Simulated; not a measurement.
# 3-layer Cl-GeGe-Cl chair (AA) in a perpendicular field

Aim: how the 3-layer Cl-GeGe-Cl chair (AA) screens a field along its normal, and what the field does to its bands. A positive field points along +c.

Method: plane-wave DFT, PBE-D3(BJ), built-in PAW, in the first sound run; inputs show where later runs differ.

**1. The structure**

The cell holds 12 atoms: 6 Cl and 6 Ge. Its edges and angles: a = 3.960 Å, b = 3.960 Å, c = 74.820 Å, α = 90.0°, β = 90.0°, γ = 120.0°. Regions: layer 1: Cl-GeGe-Cl chair, 4 atoms (2 Cl and 2 Ge); layer 2: Cl-GeGe-Cl chair, 4 atoms (2 Cl and 2 Ge); layer 3: Cl-GeGe-Cl chair, 4 atoms (2 Cl and 2 Ge). Vacuum lies along c.

**2. Relaxation**

The starting cell is a guess, so the in-plane lattice and the atoms are relaxed first, with the slab cut off from its images along the normal.

Contents of input.yaml:

```yaml
crystal:
  lattice:
    - [3.96, 0.0, 0.0]
    - [-1.98, 3.429460599, 0.0]
    - [0.0, 0.0, 74.8200000003]
  atoms:
    - { symbol: Cl, position: [0.6666666667, 0.3333333333, 0.3535151029] }
    - { symbol: Ge, position: [0.6666666667, 0.3333333333, 0.3831863138] }
    - { symbol: Ge, position: [0.3333333333, 0.6666666667, 0.3938786421] }
    - { symbol: Cl, position: [0.3333333333, 0.6666666667, 0.423549853] }
    - { symbol: Cl, position: [0.6666666667, 0.3333333333, 0.464982625] }
    - { symbol: Ge, position: [0.6666666667, 0.3333333333, 0.4946538359] }
    - { symbol: Ge, position: [0.3333333333, 0.6666666667, 0.5053461641] }
    - { symbol: Cl, position: [0.3333333333, 0.6666666667, 0.535017375] }
    - { symbol: Cl, position: [0.6666666667, 0.3333333333, 0.576450147] }
    - { symbol: Ge, position: [0.6666666667, 0.3333333333, 0.6061213579] }
    - { symbol: Ge, position: [0.3333333333, 0.6666666667, 0.6168136862] }
    - { symbol: Cl, position: [0.3333333333, 0.6666666667, 0.6464848971] }
  periodic: [true, true, false]
kpoints:
  mp_grid: { grid: [12, 12, 1] }
hamiltonian:
  xc: pbe
  dispersion: d3bj
scf:
  occupations: { method: fermi_dirac, width: 0.05 }
  convergence: { dr2_threshold: 1.0e-09 }
relax:
  f_tol: 0.004
  max_steps: 90
  cell: {}
output:
  write_potential: true
  write_density: true
  volumetric_format: npy
```

The run is started by

```sh
> dft run input.yaml --threads 4 --pin off --max-ram 12288MiB --backend cpu --events-out ev --progress --plain --runs-dir out
```

Numbers of over 12 decimals in the logs are rounded to 6 here.

Output:

```text
Warning: relax.cell: scf.convergence.dr2_threshold = 1e-9 eV is looser than the 1.17775642098e-10 eV advised for a relaxation that steers and ends on the stress (1e-10 eV for each atom of the cell: 12, times the square of relax.cell.stress_2d_tol = 0.05 N/m over 31.9 Å (the atoms' height at the walk's start and 5 Å past either face), 1.566e-2 GPa, over a crystal's default 0.05). What an SCF threshold leaves in a stress goes as its square root, and in the free energy as the threshold itself, and one threshold admits the most on a small cell: [figures from the program's tests cut] Set scf.convergence.dr2_threshold to 1.17775642098e-10 eV or tighter. [rest of the remark cut]
Engine: dft, aarch64-unknown-linux-gnu
Pseudopotentials: kind: paw
Pseudopotential: Cl, paw, valence charge 7, recommended cutoff 420 eV (normal), Cl.paw
Pseudopotential: Ge, paw, valence charge 14, recommended cutoff 420 eV (normal), Ge.paw
Functional definition: PBE
  parameter kappa = 0.804
  parameter beta = 0.066725
  exchange = pbe_x(kappa = kappa, mu = beta*pi^2/3)
  correlation = pbe_c(beta = beta)
Crystal: 12 atoms, lattice volume = 1016.105 Å³
Basis set: ecut = 420 eV, 20123 PW (Γ), exchange–correlation on 54×54×1024 points (8 copies of the dense FFT grid, shifted against one another)
Bands: 76, of which v1, the nominal top of the filled ones, is band 63 counted from 1 (62 counted from 0)
Symmetry: 12 space group operations
Space group: P-3m1 (ITA 164), of the structure as read, at distance tolerance 1.0e-4 Å
k-points: 19 of 144
Non-local potential: Cl, projectors of the file, l = 0: 2, l = 1: 2, l = 2: 2
Non-local potential: Ge, projectors of the file, l = 0: 2, l = 1: 2, l = 2: 3, l = 3: 1
PAW form: soft (Blöchl's): semilocal exchange-correlation on the pseudo side does not see the compensation charge
PAW one-centre angular grid: Cl, 110 points (default); XC on 64 Gauss nodes
PAW one-centre angular grid: Ge, 590 points (default); XC on 64 Gauss nodes
Initial density: superposition of atomic densities (neutral atoms: chi_scale 0, normalization atom), corrected by the library's trained network
Initial wavefunctions: pseudopotential atomic-orbital guess
Functional: x = pbe(κ = 0.804, μ = 0.219515), c = pbe(β = 0.066725)
SCF iter   1: F=—  HF=-32255.156808 eV  |F-HF|=—  |Δ(HF+E_count)|=         —  Δρ=1.42e-3  dr2=7.67e-2  ethr=1.77e-3  ⟨swp⟩=10.8  Hψ=7664  notcnv=0  defer=11
preconditioner: auto → Resta (q_TF=auto, 1.927 Å⁻¹)  ε∞=1.9  [insulator: Δε(μ)=0.853 eV  Ē_g=9.940 eV  σ=0.050 eV  W_gap=1.00  n_scr=134 (ndim 8)  ℏωp=9.5 eV  f_vac=0.671  D(μ)=0.00/eV (n_scr^D=0)  ε∞_Penn≈1.9  vacuum switching on, ρ_ref=7.2e-3 e/Å³]
SCF iter   2: F=—  HF=-32255.138020 eV  |F-HF|=—  |Δ(HF+E_count)|=   1.88e-2  Δρ=9.12e-4  dr2=1.48e-2  ethr=6.08e-5  ⟨swp⟩=3.2  Hψ=3347  notcnv=0  defer=79
SCF iter   3: F=—  HF=-32255.134926 eV  |F-HF|=—  |Δ(HF+E_count)|=   3.09e-3  Δρ=3.30e-4  dr2=2.55e-3  ethr=1.17e-5  ⟨swp⟩=3.9  Hψ=3076  notcnv=0  defer=79
SCF iter   4: F=—  HF=-32255.134981 eV  |F-HF|=—  |Δ(HF+E_count)|=   5.53e-5  Δρ=2.09e-4  dr2=2.10e-3  ethr=2.02e-6  ⟨swp⟩=3.5  Hψ=2929  notcnv=0  defer=79
SCF iter   5: F=—  HF=-32255.134742 eV  |F-HF|=—  |Δ(HF+E_count)|=   2.39e-4  Δρ=6.77e-5  dr2=4.07e-5  ethr=1.67e-6  ⟨swp⟩=2.2  Hψ=1580  notcnv=0  defer=79
SCF iter   6: F=—  HF=-32255.134580 eV  |F-HF|=—  |Δ(HF+E_count)|=   1.62e-4  Δρ=4.09e-5  dr2=1.21e-5  ethr=3.23e-8  ⟨swp⟩=3.0  Hψ=3066  notcnv=0  defer=79
SCF iter   7: F=—  HF=-32255.134576 eV  |F-HF|=—  |Δ(HF+E_count)|=   3.83e-6  Δρ=1.44e-5  dr2=1.58e-6  ethr=9.62e-9  ⟨swp⟩=2.1  Hψ=2679  notcnv=0  defer=79
SCF iter   8: F=—  HF=-32255.134817 eV  |F-HF|=—  |Δ(HF+E_count)|=   2.41e-4  Δρ=4.37e-6  dr2=1.61e-7  ethr=1.25e-9  ⟨swp⟩=3.0  Hψ=3127  notcnv=0  defer=79
SCF iter   9: F=—  HF=-32255.134816 eV  |F-HF|=—  |Δ(HF+E_count)|=   7.03e-8  Δρ=1.27e-6  dr2=1.42e-8  ethr=1.28e-10  ⟨swp⟩=3.2  Hψ=3157  notcnv=0  defer=79
SCF iter  10: F=—  HF=-32255.134816 eV  |F-HF|=—  |Δ(HF+E_count)|=   1.16e-9  Δρ=3.95e-7  dr2=1.93e-9  ethr=1.13e-11  ⟨swp⟩=2.6  Hψ=2809  notcnv=0  defer=79
SCF iter  11: F=-32255.134816 eV  HF=-32255.134816 eV  |F-HF|=6.84e-10  |Δ(HF+E_count)|=  5.46e-11  Δρ=1.35e-7  dr2=2.51e-10  ethr=1.00e-12  ⟨swp⟩=9.6  Hψ=9508  notcnv=0
SCF 1 converged in 11 iterations: F = -32255.134816 eV  dr2 = 2.51e-10
  greatest PAW one-centre occupation: 0.998 electrons in one spin orbital (limit 2), on the Ge atom at site 10 (counted from 0), in its partial waves of l = 2
relax step   1: F+E_penalty+E_count = -32255.13481645 eV  Δ(F+E_penalty+E_count) = +0.000e0 eV  max|allowed force component| = 7.397e-1 eV/Å  Δτ_max = 0.0000 Å  P = +7.827 N/m  Ω = 1016.105 Å³  fix = [c, alpha, beta]  reactions: c +0.000 N/m  (11 SCF iters, accepted)
Crystal: 12 atoms, lattice volume = 1095.739 Å³
Basis set: ecut = 420 eV, 21203 PW (Γ), exchange–correlation on 54×54×1024 points (8 copies of the dense FFT grid, shifted against one another)
Initial density: handed on by an earlier stage of this run
Initial wavefunctions: those handed on with the density
iter 1 solved again at ethr=2.29e-4 eV; its pass at ethr=3.10e-3 eV (dr2=2.89e-1 eV) is discarded
SCF iter   1: F=—  HF=-32255.538946 eV  |F-HF|=—  |Δ(HF+E_count)|=         —  Δρ=6.43e-3  dr2=2.91e-1  ethr=2.29e-4  ⟨swp⟩=4.0  Hψ=9623  notcnv=0  defer=1
preconditioner: auto → LDOS  [insulator: Δε(μ)=0.216 eV  Ē_g=10.114 eV  σ=0.050 eV  W_gap=0.77  n_scr=146 (ndim 8)  ℏωp=9.1 eV  f_vac=0.684  D(μ)=0.23/eV (n_scr^D=4)  ε∞_Penn≈1.8  β→1.0]
SCF iter   2: F=—  HF=-32255.548983 eV  |F-HF|=—  |Δ(HF+E_count)|=   1.00e-2  Δρ=3.33e-3  dr2=2.39e-1  ethr=2.29e-4  ⟨swp⟩=5.2  Hψ=3204  notcnv=0  defer=5
SCF iter   3: F=—  HF=-32255.495948 eV  |F-HF|=—  |Δ(HF+E_count)|=   5.30e-2  Δρ=1.39e-3  dr2=1.14e-1  ethr=1.89e-4  ⟨swp⟩=3.9  Hψ=2827  notcnv=0  defer=91
SCF iter   4: F=—  HF=-32255.477596 eV  |F-HF|=—  |Δ(HF+E_count)|=   1.84e-2  Δρ=4.72e-4  dr2=4.91e-3  ethr=9.02e-5  ⟨swp⟩=3.3  Hψ=2303  notcnv=0  defer=91
SCF iter   5: F=—  HF=-32255.476289 eV  |F-HF|=—  |Δ(HF+E_count)|=   1.31e-3  Δρ=1.36e-4  dr2=3.69e-4  ethr=3.89e-6  ⟨swp⟩=2.8  Hψ=2265  notcnv=0  defer=91
SCF iter   6: F=—  HF=-32255.476210 eV  |F-HF|=—  |Δ(HF+E_count)|=   7.91e-5  Δρ=4.22e-5  dr2=1.70e-5  ethr=2.93e-7  ⟨swp⟩=2.9  Hψ=2427  notcnv=0  defer=91
SCF iter   7: F=—  HF=-32255.476052 eV  |F-HF|=—  |Δ(HF+E_count)|=   1.57e-4  Δρ=1.41e-5  dr2=1.33e-6  ethr=1.35e-8  ⟨swp⟩=3.2  Hψ=2914  notcnv=0  defer=91
SCF iter   8: F=—  HF=-32255.476297 eV  |F-HF|=—  |Δ(HF+E_count)|=   2.45e-4  Δρ=4.36e-6  dr2=1.58e-7  ethr=1.05e-9  ⟨swp⟩=3.4  Hψ=3036  notcnv=0  defer=91
[...]
relax step   5: F+E_penalty+E_count = -32255.58551264 eV  Δ(F+E_penalty+E_count) = -8.838e-3 eV  max|allowed force component| = 3.037e-2 eV/Å  Δτ_max = 0.1953 Å  P = +0.209 N/m  Ω = 1110.256 Å³  energy of the carried Pulay correction = -2.472e-3 eV  fix = [c, alpha, beta]  reactions: c +0.000 N/m  (12 SCF iters, accepted)
[...]
relax step   6: F+E_penalty+E_count = -32255.58583117 eV  Δ(F+E_penalty+E_count) = -3.185e-4 eV  max|allowed force component| = 5.532e-3 eV/Å  Δτ_max = 0.0165 Å  P = +0.055 N/m  Ω = 1112.134 Å³  energy of the carried Pulay correction = -2.519e-3 eV  fix = [c, alpha, beta]  reactions: c +0.000 N/m  (10 SCF iters, accepted)
[...]
relax step   7: F+E_penalty+E_count = -32255.58583251 eV  Δ(F+E_penalty+E_count) = -1.344e-6 eV  max|allowed force component| = 1.395e-3 eV/Å  Δτ_max = 0.0007 Å  P = -0.001 N/m  Ω = 1112.853 Å³  energy of the carried Pulay correction = -2.537e-3 eV  fix = [c, alpha, beta]  reactions: c -0.000 N/m  (7 SCF iters, accepted)
[...]
relax step   8: F+E_penalty+E_count = -32255.58990002 eV  Δ(F+E_penalty+E_count) = -4.068e-3 eV  max|allowed force component| = 1.358e-3 eV/Å  Δτ_max = 0.0000 Å  P = +0.059 N/m  Ω = 1112.853 Å³  fix = [c, alpha, beta]  reactions: c +0.000 N/m  stress off target by 5.93e-2 N/m on what of the cell is left free  SCF on the basis re-selected at this cell (its energy is not comparable with the rows above)  (9 SCF iters)
[...]
relax step   9: F+E_penalty+E_count = -32255.58990008 eV  Δ(F+E_penalty+E_count) = -5.588e-8 eV  max|allowed force component| = 1.007e-3 eV/Å  Δτ_max = 0.0015 Å  P = +0.001 N/m  Ω = 1113.914 Å³  energy of the carried Pulay correction = -2.731e-5 eV  fix = [c, alpha, beta]  reactions: c +0.000 N/m  (7 SCF iters, accepted)
iter 1 solved again at ethr=3.82e-7 eV; its pass at ethr=3.10e-3 eV (dr2=4.81e-4 eV) is discarded
SCF iter   1: F=—  HF=-32255.585159 eV  |F-HF|=—  |Δ(HF+E_count)|=         —  Δρ=6.50e-5  dr2=9.80e-7  ethr=3.82e-7  ⟨swp⟩=5.5  Hψ=12931  notcnv=0
preconditioner: auto → LDOS  [insulator: Δε(μ)=0.140 eV  Ē_g=9.973 eV  σ=0.050 eV  W_gap=0.58  n_scr=146 (ndim 8)  ℏωp=9.0 eV  f_vac=0.688  D(μ)=0.35/eV (n_scr^D=4)  ε∞_Penn≈1.8  β→1.0]
SCF iter   2: F=—  HF=-32255.589929 eV  |F-HF|=—  |Δ(HF+E_count)|=   4.77e-3  Δρ=2.14e-6  dr2=4.46e-8  ethr=7.78e-10  ⟨swp⟩=3.5  Hψ=3706  notcnv=0
SCF iter   3: F=—  HF=-32255.589928 eV  |F-HF|=—  |Δ(HF+E_count)|=   3.13e-7  Δρ=1.87e-6  dr2=9.69e-8  ethr=3.54e-11  ⟨swp⟩=3.0  Hψ=3084  notcnv=0
SCF iter   4: F=—  HF=-32255.589929 eV  |F-HF|=—  |Δ(HF+E_count)|=   2.88e-7  Δρ=7.16e-7  dr2=4.31e-8  ethr=3.54e-11  ⟨swp⟩=2.5  Hψ=2674  notcnv=0
SCF iter   5: F=-32255.589929 eV  HF=-32255.589929 eV  |F-HF|=3.25e-8  |Δ(HF+E_count)|=   1.51e-8  Δρ=1.67e-7  dr2=8.51e-10  ethr=1.00e-12  ⟨swp⟩=16.2  Hψ=12011  notcnv=0
SCF 10 converged in 5 iterations: F = -32255.589929 eV  dr2 = 8.51e-10
relax step  10: F+E_penalty+E_count = -32255.58992867 eV  Δ(F+E_penalty+E_count) = -2.859e-5 eV  max|allowed force component| = 1.030e-3 eV/Å  Δτ_max = 0.0000 Å  P = +0.001 N/m  Ω = 1113.914 Å³  fix = [c, alpha, beta]  reactions: c +0.000 N/m  stress off target by 7.72e-4 N/m on what of the cell is left free  SCF on the basis re-selected at this cell (its energy is not comparable with the rows above)  (5 SCF iters)
basis re-selected at this cell: Δ(F+E_penalty+E_count) = -2.859e-5 eV, ΔP = -0.000 N/m vs the last step (what re-selecting the basis moved, of the pressure what is left beyond the Pulay correction that the steps carried, after the strain that the cell walked since its last selection, with what the two solves' SCF thresholds leave and, on support functions, any second-order correction that the steps lacked; it is no m [...]
WARN: The output density's exchange-correlation potential varies sharply where the density is thin. Do not read a vacuum level from v_tot or v_xc, or from such a field of the output density. On a cell that repeats whose density bears no net charge and no dipole along the vacuum's axis use v_es (v_loc + v_h of the components); under efield.dipole_correction with no amplitude use v_es + v_field, which holds any externa [...]
SCF converged after 5 iterations
Free energy (F): -32255.589929 eV
Harris-Foulkes:  -32255.589929 eV  (|F-HF|=3.25e-8)
Internal energy: -32255.586674 eV  (E = F + TS)
E sigma→0 (E₀):  -32255.588301 eV
Entropy (-TS):   -0.003255 eV (-0.271 meV/atom)
Fermi energy:    -6.059089 eV
--- Per-component energies (eV) ---
  E_band       = -2642.375600
  E_kinetic    = 1627.014209
  E_local      = -1092872.848791  (includes V_loc(G=0)·N_el)
  E_nonlocal   = 2682.560272
  E_hartree    = 544444.703074
  E_xc         = -1090.873279
  E_vxc        = -1112.286429  (∫ρ·V_xc dr)
  E_paw        = -16073.757426  (= ΣΔE_a)
  E_vpaw       = -1856.217744  (= ΣTr[D̂ρ^β])
  E_aug_tail   = 0.002498  (compensation charges beyond the density's cutoff)
  E_ewald      = 529029.699161
  E_disp       = -2.086393  (pairwise vdW)
  E_smearing   = -0.003255  (= −TS)
  E_closure    = 0.000000  (closes the sum)
  Σ components = -32255.589929   (vs F -32255.589929, Δ=0.00e0)
--- Forces (eV/Å), atoms counted from 1 ---
  atom   1  Cl    -0.00000000     0.00000000     0.00013533
  atom   2  Ge     0.00000000     0.00000000    -0.00072707
  atom   3  Ge     0.00000000    -0.00000000     0.00103017
  atom   4  Cl     0.00000000     0.00000000    -0.00008802
  atom   5  Cl    -0.00000000    -0.00000000     0.00015348
  atom   6  Ge     0.00000000     0.00000000    -0.00089875
  atom   7  Ge     0.00000000    -0.00000000     0.00089875
  atom   8  Cl     0.00000000     0.00000000    -0.00015348
  atom   9  Cl    -0.00000000    -0.00000000     0.00008802
  atom  10  Ge     0.00000000     0.00000000    -0.00103017
  atom  11  Ge    -0.00000000    -0.00000000     0.00072707
  atom  12  Cl     0.00000000    -0.00000000    -0.00013533
  max |Σ_I F_I| component: 1.85e-17 eV/Å
--- 2D stress c σ (N/m, compression-positive) ---
        0.000772       0.000000       0.000000
        0.000000       0.000772      -0.000000
        0.000000      -0.000000       0.000000
  P = ½ c Tr σ = 0.0008 N/m
--- Band table (eV; the first three rows and the last of 19) ---
  k-point 0: bands = [... 59 lower, -6.1774, -6.1774, -6.1568, -6.1568, -6.0165, -6.0021, -5.9946, -4.3416, ... 9 higher]
  k-point 1: bands = [... 59 lower, -7.0149, -6.3093, -6.2802, -6.2564, -5.0778, -5.0622, -5.0508, -4.2543, ... 9 higher]
  k-point 2: bands = [... 59 lower, -7.6339, -6.5488, -6.5103, -6.4776, -4.4145, -4.3918, -4.3743, -4.0285, ... 9 higher]
  k-point 18: bands = [... 59 lower, -8.4350, -8.0083, -7.8735, -7.7586, -2.5661, -2.5661, -2.4383, -2.4383, ... 9 higher]
  the weakly bound empty levels are not read free of the cell's end (no_gap_told)
--- Relaxed structure (8 steps of the walk, 8 accepted, 2 SCFs on fresh bases) ---
  F+E_penalty+E_count = -32255.58992867 eV   max|allowed force component| = 1.030e-3 eV/Å   (the final SCF, on the basis selected at the relaxed cell)
  cell:  # Å, volume = 1113.9145 Å³
    - [4.146214, 0.0, 0]
    - [-2.073107, 3.590727, 0]
    - [0, 0, 74.8200000003]
  atoms:
    - { symbol: Cl, position: [0.666667, 0.333333, 0.361386] }
    - { symbol: Ge, position: [0.666667, 0.333333, 0.390508] }
    - { symbol: Ge, position: [0.333333, 0.666667, 0.399754] }
    - { symbol: Cl, position: [0.333333, 0.666667, 0.428871] }
    - { symbol: Cl, position: [0.666667, 0.333333, 0.466268] }
    - { symbol: Ge, position: [0.666667, 0.333333, 0.495386] }
    - { symbol: Ge, position: [0.333333, 0.666667, 0.504614] }
    - { symbol: Cl, position: [0.333333, 0.666667, 0.533732] }
    - { symbol: Cl, position: [0.666667, 0.333333, 0.571129] }
    - { symbol: Ge, position: [0.666667, 0.333333, 0.600246] }
    - { symbol: Ge, position: [0.333333, 0.666667, 0.609492] }
    - { symbol: Cl, position: [0.333333, 0.666667, 0.638614] }
```

Wall time 4.6 min (4 threads of Arm Neoverse V1, shared host); peak memory 3 GiB.

Relaxation path:

```tsv
step	energy less that of the first step (eV)	largest force component (eV/Å)	volume (Å³)
1	0.0000	0.7397	1016.11
2	-0.3415	0.4026	1095.74
3	-0.4241	0.1076	1123.03
4	-0.4419	0.0242	1115.79
5	-0.4507	0.0304	1110.26
6	-0.4510	0.0055	1112.13
7	-0.4510	0.0014	1112.85
8*	-0.4551	0.0014	1112.85
9	-0.4551	0.0010	1113.91
10*	-0.4551	0.0010	1113.91
```

Relaxation steps marked * repeat the geometry before them on a plane-wave basis chosen anew for their cell, so energy and pressure can jump there.

Forces are held to the 12 operations that the run works with; a distortion that breaks them can't arise in this run.

```tsv
cell as run	before	after	change
a (Å)	3.960	4.146	+4.7 %
b (Å)	3.960	4.146	+4.7 %
```

The atoms that moved most (Å, along periodic axes as changes of fractional coordinates times the final cell, across vacuum about the mean position):

```tsv
atom	dx	dy	dz	length
Cl12	0.000	0.000	-0.589	0.589
Cl1	0.000	0.000	0.589	0.589
Ge2	0.000	0.000	0.548	0.548
Ge11	0.000	0.000	-0.548	0.548
Ge10	0.000	0.000	-0.440	0.440
Ge3	0.000	0.000	0.440	0.440
Cl4	0.000	0.000	0.398	0.398
Cl9	0.000	0.000	-0.398	0.398
```

Numbers from this step:

| Quantity | Value |
| --- | --- |
| energy at zero smearing | -32255.5883 eV |

The lattice constant a goes from 3.960 to 4.146 Å.

(Continued in part 2 of 3.)

[Logs are printed without paths, hosts, clocks, repeated set-up lines and the standing remarks that a program may print on its own settings, such as how far it seeks lower states.]

[Hosts, paths, dates, database ids (printed as entryN), source tags and the programs' standing remarks are cut or masked in the printed files.]

[Maps of the electrostatic potential energy from the program leave out the sawtooth potential of an applied field or a dipole correction, so their vacuum need not be flat; planar profiles and work functions include it.]
